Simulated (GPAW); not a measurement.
# A 9-layer slab of Pb(110): work function by functional and basis

Wanted: work functions and dipole of a 9-layer slab of Pb(110), with the cost of each level.

Calculated with GPAW 26.7.0; GPAW, PAW setups; slab in vacuum, relaxation, in the first sound run; inputs show where later runs differ.

Report form: the programs' logs are mostly left out.

## Step 1: Set-up

The cell holds 9 atoms: 9 Pb. Its edges and angles: a = 4.950 Å, b = 3.500 Å, c = 32.001 Å, α = 90.0°, β = 90.0°, γ = 90.0°. Vacuum lies along c.

## Step 2: Relaxing the atoms

The atoms are relaxed first, since the surface dipole, and with it the work function, follows the positions of the outer layers. The lowest 4 atoms are held at bulk positions and keep their forces.

Contents of run.py:

```python
import json
import numpy as np
from ase import Atoms
from ase.constraints import FixAtoms
from ase.optimize import BFGS
from gpaw import GPAW, PW

slab = Atoms(
    ['Pb', 'Pb', 'Pb', 'Pb', 'Pb', 'Pb', 'Pb', 'Pb', 'Pb'],
    positions=[
        [0.00000, 0.00000, 9.00000],
        [2.47500, 1.75009, 10.75009],
        [0.00000, 0.00000, 12.50018],
        [2.47500, 1.75009, 14.25027],
        [0.00000, 0.00000, 16.00036],
        [2.47500, 1.75009, 17.75045],
        [0.00000, 0.00000, 19.50054],
        [2.47500, 1.75009, 21.25062],
        [0.00000, 0.00000, 23.00071]],
    cell=[[4.95, 0.0, 0.0], [0.0, 3.50018, 0.0], [0.0, 0.0, 32.00071]],
    pbc=[True, True, False])

slab.calc = GPAW(mode=PW(400), xc='PBE', kpts={'size': (7, 9, 1), 'gamma': True},
                 occupations={'name': 'fermi-dirac', 'width': 0.1}, nbands='200%',
                 convergence={'density': 1e-05}, maxiter=200,
                 poissonsolver={'dipolelayer': 'xy'},
                 symmetry={'tolerance': 1e-3, 'extra_ids': [1, 1, 1, 1, 0, 0, 0, 0, 0]}, txt='slab.txt')
result = {}
slab.set_constraint(FixAtoms([0, 1, 2, 3]))
path = []
opt = BFGS(slab, maxstep=0.2)
opt.attach(lambda: path.append((slab.get_potential_energy(), slab.positions.tolist(), slab.get_forces().tolist())))
result['relaxed'] = bool(opt.run(fmax=0.03, steps=40))
result['path'] = path
energy = slab.get_potential_energy()
fermi = slab.calc.get_fermi_level()
v = slab.calc.get_electrostatic_potential().mean((0, 1)) - fermi
n = slab.calc.get_pseudo_density().mean((0, 1))
L = slab.cell[2, 2]
z = np.arange(len(v)) * L / len(v)
low, high = slab.positions[:, 2].min(), slab.positions[:, 2].max()
below, above = np.interp([low - 6.8, high + 6.8], z, v)
slopes = [np.interp(x, z, np.gradient(v, z)) for x in (low - 6.8, high + 6.8)]
eps = np.array([[slab.calc.get_eigenvalues(k, s) for k in range(len(slab.calc.get_ibz_k_points()))]
                for s in range(slab.calc.get_number_of_spins())]) - fermi
top, bottom = eps[eps < 0].max(), eps[eps > 0].min()
dipole = slab.get_dipole_moment()[2]
print(f'energy {energy:.4f} eV, Fermi level {fermi:.4f} eV, dipole {dipole:.5f} e A')
print(f'potential 6.8 A off the faces, from the Fermi level: lower {below:.4f} eV, upper {above:.4f} eV')
print(f'slope of the potential there: lower {slopes[0]:.5f}, upper {slopes[1]:.5f} eV/A')
print(f'nearest levels on the mesh: {top:.4f} and {bottom:.4f} eV')
print('magnetic moment', round(slab.get_magnetic_moment(), 3))
result.update(energy=energy, fermi=fermi, dipole=dipole, below=below, above=above, slopes=slopes, edges=[top, bottom],
              z=z.tolist(), v=v.tolist(), n=n.tolist(), positions=slab.positions.tolist(),
              forces=slab.get_forces(apply_constraint=False).tolist(), moments=slab.get_magnetic_moments().tolist())
json.dump(result, open('result.json', 'w'))
```

Started as:

```sh
> OMP_NUM_THREADS=1 OPENBLAS_NUM_THREADS=1 python run.py
```

The job ended after 3.8 h (1 thread of Arm Neoverse V2, shared host; peak memory 0.76 GiB).

Step by step:

```csv
step,energy less that of the first step (eV),largest force (eV/Å)
1,0.0000,0.3670
2,-0.0045,0.3566
3,-0.0574,0.2170
4,-0.0620,0.1279
5,-0.0626,0.1247
6,-0.0638,0.1137
7,-0.0655,0.1066
8,-0.0676,0.1103
9,-0.0686,0.0798
10,-0.0688,0.0802
11,-0.0689,0.0868
12,-0.0690,0.0920
13,-0.0696,0.0839
14,-0.0707,0.0841
15,-0.0724,0.1091
16,-0.0737,0.0994
17,-0.0743,0.0760
18,-0.0746,0.0612
19,-0.0752,0.0581
20,-0.0759,0.0613
21,-0.0763,0.0413
22,-0.0764,0.0220
```

The atoms that moved most (Å):

```csv
atom,dx,dy,dz,length
Pb8,0.000,0.000,0.303,0.303
Pb6,0.000,0.000,0.212,0.212
Pb7,0.000,0.000,0.204,0.204
Pb5,0.000,0.000,0.103,0.103
Pb9,0.000,0.000,0.038,0.038
```

Final coordinates:

```xyz
9
Lattice="4.9500 0.0000 0.0000 0.0000 3.5002 0.0000 0.0000 0.0000 32.0007" Properties=species:S:1:pos:R:3
Pb    0.0000    0.0000    9.0000
Pb    2.4750    1.7501   10.7501
Pb    0.0000    0.0000   12.5002
Pb    2.4750    1.7501   14.2503
Pb    0.0000    0.0000   16.1029
Pb    2.4750    1.7501   17.9621
Pb    0.0000    0.0000   19.7048
Pb    2.4750    1.7501   21.5538
Pb    0.0000    0.0000   23.0387
```

This step gave:

- dipole along the normal: -0.005360 e·Å
- levels nearest the Fermi level on the mesh: -0.02342, 0.01889 eV from the Fermi level
- upper work function: 3.690 eV
- lower work function: 3.626 eV

The electrostatic potential energy of an electron (without an applied field's), less the Fermi level, planar mean oscillates, so the rows of the table below give means over windows of 1.71 Å about each position, cut where the curve ends. Its maxima inside the range that stand out by 2 % of the span (Å: eV): 9.9: -3.30, 11.6: -3.31, 13.3: -3.38, 15.1: -2.50, 17.1: -2.44, 18.9: -3.42, 20.6: -2.50, 22.3: -6.07. Its minima: 9.0: -12.2, 10.8: -12.4, 12.5: -12.6, 14.3: -12.4, 16.1: -12.4, 17.9: -12.4, 19.7: -12.5, 21.5: -12.7, 23.0: -12.6.

The electrostatic potential energy of an electron (without an applied field's), less the Fermi level, planar mean by z; means over each step:

```csv
z (Å),"electrostatic potential energy of an electron (without an applied field's), less the Fermi level, planar mean (eV)"
0.85,3.63
2.56,3.63
4.28,3.62
5.98,3.59
7.70,1.28
9.41,-7.40
11.12,-7.59
12.82,-7.70
14.54,-7.36
16.25,-7.35
17.96,-7.57
19.66,-7.59
21.38,-7.83
23.09,-7.55
24.79,2.91
26.50,3.68
28.21,3.69
29.93,3.69
31.64,3.69
```

The pseudo valence density, planar mean oscillates, so the rows of the table below give means over windows of 1 Å about each position, cut where the curve ends. Its maxima inside the range that stand out by 2 % of the span (Å: e/Å³): 9.0: 0.744, 10.7: 0.745, 12.6: 0.741, 14.3: 0.755, 16.0: 0.725, 17.9: 0.755, 19.6: 0.743, 21.5: 0.776, 23.0: 0.763. Its minima: 9.8: 0.259, 11.5: 0.266, 13.4: 0.262, 15.1: 0.227, 17.1: 0.226, 18.8: 0.264, 20.7: 0.232, 22.4: 0.363.

Table of pseudo valence density, planar mean by z; means over each step:

```csv
z (Å),"pseudo valence density, planar mean (e/Å³)"
4,8.6e-6
5,8.3e-5
6,8.6e-4
7,0.00951
8,0.123
9,0.559
10,0.350
11,0.540
12,0.438
13,0.438
14,0.539
15,0.320
16,0.561
17,0.294
18,0.575
19,0.364
20,0.513
21,0.404
22,0.514
23,0.580
24,0.138
25,0.0106
26,9.2e-4
27,8.5e-5
28,8.3e-6
```

The relaxation lowered the energy of the cell by 0.0764 eV (energies extrapolated to zero smearing; the optimiser's log prints free energies). The largest force left on a free atom is 0.022 eV/Å.

## Step 3: Plane waves, PBE

With the geometry fixed, the planar mean of the potential gives the vacuum level on each side.

This step: GPAW, PAW setups; slab in vacuum (GPAW 26.7.0).

Changes to run.py since step 2:

```diff
@@ -3,4 +3,2 @@
 from ase import Atoms
-from ase.constraints import FixAtoms
-from ase.optimize import BFGS
 from gpaw import GPAW, PW
@@ -14,7 +12,7 @@
         [2.47500, 1.75009, 14.25027],
-        [0.00000, 0.00000, 16.00036],
-        [2.47500, 1.75009, 17.75045],
-        [0.00000, 0.00000, 19.50054],
-        [2.47500, 1.75009, 21.25062],
-        [0.00000, 0.00000, 23.00071]],
+        [0.00000, 0.00000, 16.10286],
+        [2.47500, 1.75009, 17.96211],
+        [0.00000, -0.00000, 19.70485],
+        [2.47500, 1.75009, 21.55375],
+        [-0.00000, -0.00000, 23.03867]],
     cell=[[4.95, 0.0, 0.0], [0.0, 3.50018, 0.0], [0.0, 0.0, 32.00071]],
@@ -26,10 +24,4 @@
                  poissonsolver={'dipolelayer': 'xy'},
-                 symmetry={'tolerance': 1e-3, 'extra_ids': [1, 1, 1, 1, 0, 0, 0, 0, 0]}, txt='slab.txt')
+                 symmetry={'tolerance': 1e-3}, txt='slab.txt')
 result = {}
-slab.set_constraint(FixAtoms([0, 1, 2, 3]))
-path = []
-opt = BFGS(slab, maxstep=0.2)
-opt.attach(lambda: path.append((slab.get_potential_energy(), slab.positions.tolist(), slab.get_forces().tolist())))
-result['relaxed'] = bool(opt.run(fmax=0.03, steps=40))
-result['path'] = path
 energy = slab.get_potential_energy()
```

It took 20 min on 1 thread; peak memory 0.74 GiB.

Numbers from this step:

* dipole along the normal: -0.005784 e·Å
* levels nearest the Fermi level on the mesh: -0.02344, 0.01893 eV from the Fermi level
* upper work function: 3.689 eV

The electrostatic potential energy of an electron (without an applied field's), less the Fermi level, planar mean oscillates, so the rows of the table below give means over windows of 1.71 Å about each position, cut where the curve ends. Its maxima inside the range that stand out by 2 % of the span (Å: eV): 9.9: -3.30, 11.6: -3.31, 13.3: -3.38, 15.1: -2.50, 17.1: -2.44, 18.9: -3.42, 20.6: -2.50, 22.3: -6.07. Its minima: 9.0: -12.2, 10.8: -12.4, 12.5: -12.6, 14.3: -12.4, 16.1: -12.4, 17.9: -12.4, 19.7: -12.5, 21.5: -12.7, 23.0: -12.6.

Table of electrostatic potential energy of an electron (without an applied field's), less the Fermi level, planar mean by z; means over each step:

z (Å), electrostatic potential energy of an electron (without an applied field's), less the Fermi level, planar mean (eV) and a bar from the least value:
```
     0.85        3.6 ##############################
     2.56        3.6 ##############################
     4.28        3.6 ##############################
     5.98        3.6 ##############################
     7.70        1.3 ########################
     9.41       -7.4 #
    11.12       -7.6 #
    12.82       -7.7 
    14.54       -7.4 #
    16.25       -7.4 #
    17.96       -7.6 #
    19.66       -7.6 #
    21.38       -7.8 
    23.09       -7.6 #
    24.79        2.9 ############################
    26.50        3.7 ##############################
    28.21        3.7 ##############################
    29.93        3.7 ##############################
    31.64        3.7 ##############################
```

The pseudo valence density, planar mean oscillates, so the rows of the table below give means over windows of 2 Å about each position, cut where the curve ends. Its maxima inside the range that stand out by 2 % of the span (Å: e/Å³): 9.0: 0.744, 10.7: 0.745, 12.6: 0.741, 14.3: 0.755, 16.0: 0.725, 17.9: 0.755, 19.6: 0.743, 21.5: 0.776, 23.0: 0.763. Its minima: 9.8: 0.259, 11.5: 0.266, 13.4: 0.262, 15.1: 0.227, 17.1: 0.226, 18.8: 0.264, 20.7: 0.232, 22.4: 0.363.

The pseudo valence density, planar mean by z; means over each step:

```csv
z (Å),"pseudo valence density, planar mean (e/Å³)"
4,1.5e-5
6,0.00152
8,0.203
10,0.485
12,0.466
14,0.439
16,0.422
18,0.431
20,0.432
22,0.536
24,0.219
26,0.00166
28,1.5e-5
```

Force by atom:

```csv
atom,x (eV/Å),y (eV/Å),z (eV/Å),size
Pb1,0.000,0.000,0.381,0.381
Pb2,0.000,0.000,-0.333,0.333
Pb3,0.000,0.000,-0.111,0.111
Pb4,0.000,0.000,0.066,0.066
Pb5,0.000,0.000,-0.012,0.012
Pb6,0.000,0.000,-0.001,0.001
Pb7,0.000,0.000,0.005,0.005
Pb8,0.000,0.000,-0.014,0.014
Pb9,0.000,0.000,0.018,0.018
```

The potential is flat to 6.9e-5 eV/Å where it is read, so the vacuum is wide enough.

## Step 4: Self-consistent run: xc = "RPBE"

The same geometry under RPBE, to see how far the functional moves the levels against the vacuum.

Changes to run.py since step 3:

```diff
@@ -20,3 +20,3 @@
 
-slab.calc = GPAW(mode=PW(400), xc='PBE', kpts={'size': (7, 9, 1), 'gamma': True},
+slab.calc = GPAW(mode=PW(400), xc='RPBE', kpts={'size': (7, 9, 1), 'gamma': True},
                  occupations={'name': 'fermi-dirac', 'width': 0.1}, nbands='200%',
```

Run time: 17 min. Hardware: 1 thread; peak memory 0.74 GiB.

This step gave:

```yaml
dipole_along_the_normal: -0.005719 e·Å
levels_nearest_the_fermi_level_on_the_mesh: -0.03051, 0.01762 eV from the Fermi level
upper_work_function: 3.551 eV
lower_work_function: 3.489 eV
```

The electrostatic potential energy of an electron (without an applied field's), less the Fermi level, planar mean oscillates, so the rows of the table below give means over windows of 1.71 Å about each position, cut where the curve ends. Its maxima inside the range that stand out by 2 % of the span (Å: eV): 9.9: -3.43, 11.6: -3.44, 13.3: -3.51, 15.1: -2.63, 17.1: -2.58, 18.9: -3.55, 20.6: -2.63, 22.3: -6.20. Its minima: 9.0: -12.3, 10.8: -12.5, 12.5: -12.7, 14.3: -12.6, 16.1: -12.5, 17.9: -12.6, 19.7: -12.6, 21.5: -12.8, 23.0: -12.7.

The electrostatic potential energy of an electron (without an applied field's), less the Fermi level, planar mean by z; means over each step:

```csv
z (Å),"electrostatic potential energy of an electron (without an applied field's), less the Fermi level, planar mean (eV)"
0.85,3.49
2.56,3.49
4.28,3.49
5.98,3.45
7.70,1.13
9.41,-7.53
11.12,-7.72
12.82,-7.83
14.54,-7.49
16.25,-7.48
17.96,-7.70
19.66,-7.72
21.38,-7.95
23.09,-7.68
24.79,2.77
26.50,3.54
28.21,3.55
29.93,3.55
31.64,3.55
```

The pseudo valence density, planar mean oscillates, so the rows of the table below give means over windows of 1 Å about each position, cut where the curve ends. Its maxima inside the range that stand out by 2 % of the span (Å: e/Å³): 9.0: 0.744, 10.7: 0.746, 12.6: 0.742, 14.3: 0.756, 16.0: 0.726, 17.9: 0.756, 19.6: 0.744, 21.5: 0.777, 23.0: 0.764. Its minima: 9.8: 0.259, 11.5: 0.265, 13.4: 0.261, 15.1: 0.227, 17.1: 0.225, 18.8: 0.264, 20.7: 0.232, 22.4: 0.363.

Pseudo valence density, planar mean against z; means over each step:

z (Å), pseudo valence density, planar mean (e/Å³) and a bar:
```
        4      0.000 
        5      0.000 
        6      0.001 
        7      0.009 
        8      0.123 ######
        9      0.559 #############################
       10      0.350 ##################
       11      0.540 ############################
       12      0.437 #######################
       13      0.438 #######################
       14      0.539 ############################
       15      0.319 #################
       16      0.561 #############################
       17      0.294 ###############
       18      0.576 ##############################
       19      0.364 ###################
       20      0.514 ###########################
       21      0.404 #####################
       22      0.514 ###########################
       23      0.580 ##############################
       24      0.138 #######
       25      0.011 #
       26      0.001 
       27      0.000 
       28      0.000
```

Force by atom:

```csv
atom,x (eV/Å),y (eV/Å),z (eV/Å),size
Pb1,0.000,0.000,0.241,0.241
Pb2,0.000,0.000,-0.361,0.361
Pb3,0.000,0.000,-0.109,0.109
Pb4,0.000,0.000,0.074,0.074
Pb5,0.000,0.000,-0.014,0.014
Pb6,0.000,0.000,-0.010,0.010
Pb7,0.000,0.000,-0.003,0.003
Pb8,0.000,0.000,0.001,0.001
Pb9,0.000,0.000,0.177,0.177
```

The upper face's work function is 3.551 eV, against 3.689 eV in the first plane-wave PBE run at this geometry.

## Step 5: Self-consistent run

The same geometry under vdW-DF2, to see how far the functional moves the levels against the vacuum (the van der Waals functionals take revPBE setups).

Changes to run.py since step 4:

```diff
@@ -20,3 +20,3 @@
 
-slab.calc = GPAW(mode=PW(400), xc='RPBE', kpts={'size': (7, 9, 1), 'gamma': True},
+slab.calc = GPAW(mode=PW(400), xc='vdW-DF2', kpts={'size': (7, 9, 1), 'gamma': True},
                  occupations={'name': 'fermi-dirac', 'width': 0.1}, nbands='200%',
```

The job ended after 27 min (1 thread; peak memory 1.1 GiB).

The run was cut off at its time limit.

## Step 6: Self-consistent run: xc = "LDA"

The same geometry under LDA, to see how far the functional moves the levels against the vacuum.

Changes to run.py since step 5:

```diff
@@ -20,3 +20,3 @@
 
-slab.calc = GPAW(mode=PW(400), xc='vdW-DF2', kpts={'size': (7, 9, 1), 'gamma': True},
+slab.calc = GPAW(mode=PW(400), xc='LDA', kpts={'size': (7, 9, 1), 'gamma': True},
                  occupations={'name': 'fermi-dirac', 'width': 0.1}, nbands='200%',
```

Run time: 17 min. Hardware: 1 thread; peak memory 0.74 GiB.

Numbers from this step:

```yaml
dipole_along_the_normal: -0.006029 e·Å
levels_nearest_the_fermi_level_on_the_mesh: -0.004209, 0.02368 eV from the Fermi level
upper_work_function: 3.994 eV
lower_work_function: 3.929 eV
```

The electrostatic potential energy of an electron (without an applied field's), less the Fermi level, planar mean oscillates, so the rows of the table below give means over windows of 1.71 Å about each position, cut where the curve ends. Its maxima inside the range that stand out by 2 % of the span (Å: eV): 9.9: -2.91, 11.6: -2.91, 13.3: -2.98, 15.1: -2.10, 17.1: -2.05, 18.9: -3.02, 20.6: -2.11, 22.3: -5.68. Its minima: 9.0: -11.8, 10.8: -12.1, 12.5: -12.2, 14.3: -12.1, 16.1: -12.1, 17.9: -12.1, 19.7: -12.1, 21.5: -12.4, 23.0: -12.3.

Table of electrostatic potential energy of an electron (without an applied field's), less the Fermi level, planar mean by z; means over each step:

z (Å), electrostatic potential energy of an electron (without an applied field's), less the Fermi level, planar mean (eV) and a bar from the least value:
```
     0.85        3.9 ##############################
     2.56        3.9 ##############################
     4.28        3.9 ##############################
     5.98        3.9 ##############################
     7.70        1.6 ########################
     9.41       -7.0 #
    11.12       -7.2 #
    12.82       -7.3 
    14.54       -7.0 #
    16.25       -7.0 #
    17.96       -7.2 #
    19.66       -7.2 #
    21.38       -7.5 
    23.09       -7.2 #
    24.79        3.2 ############################
    26.50        4.0 ##############################
    28.21        4.0 ##############################
    29.93        4.0 ##############################
    31.64        4.0 ##############################
```

The upper face's work function is 3.994 eV, against 3.689 eV in the first plane-wave PBE run at this geometry.

## Step 7: The ladder

Times are for 1 thread of Arm Neoverse V2, shared host. The series side by side:

```csv
no.,run,upper work function (eV),lower work function (eV),time,memory (GiB)
1,pw,3.689,3.626,20 min,0.74
2,RPBE,3.551,3.489,17 min,0.74
3,LDA,3.994,3.929,17 min,0.74
```

[end of part 1 of 2]

[Logs are printed without paths, hosts, clocks, repeated set-up lines and the standing remarks that a program may print on its own settings, such as how far it seeks lower states.]

[Hosts, paths, dates, database ids (printed as entryN), source tags and the programs' standing remarks are cut or masked in the printed files.]
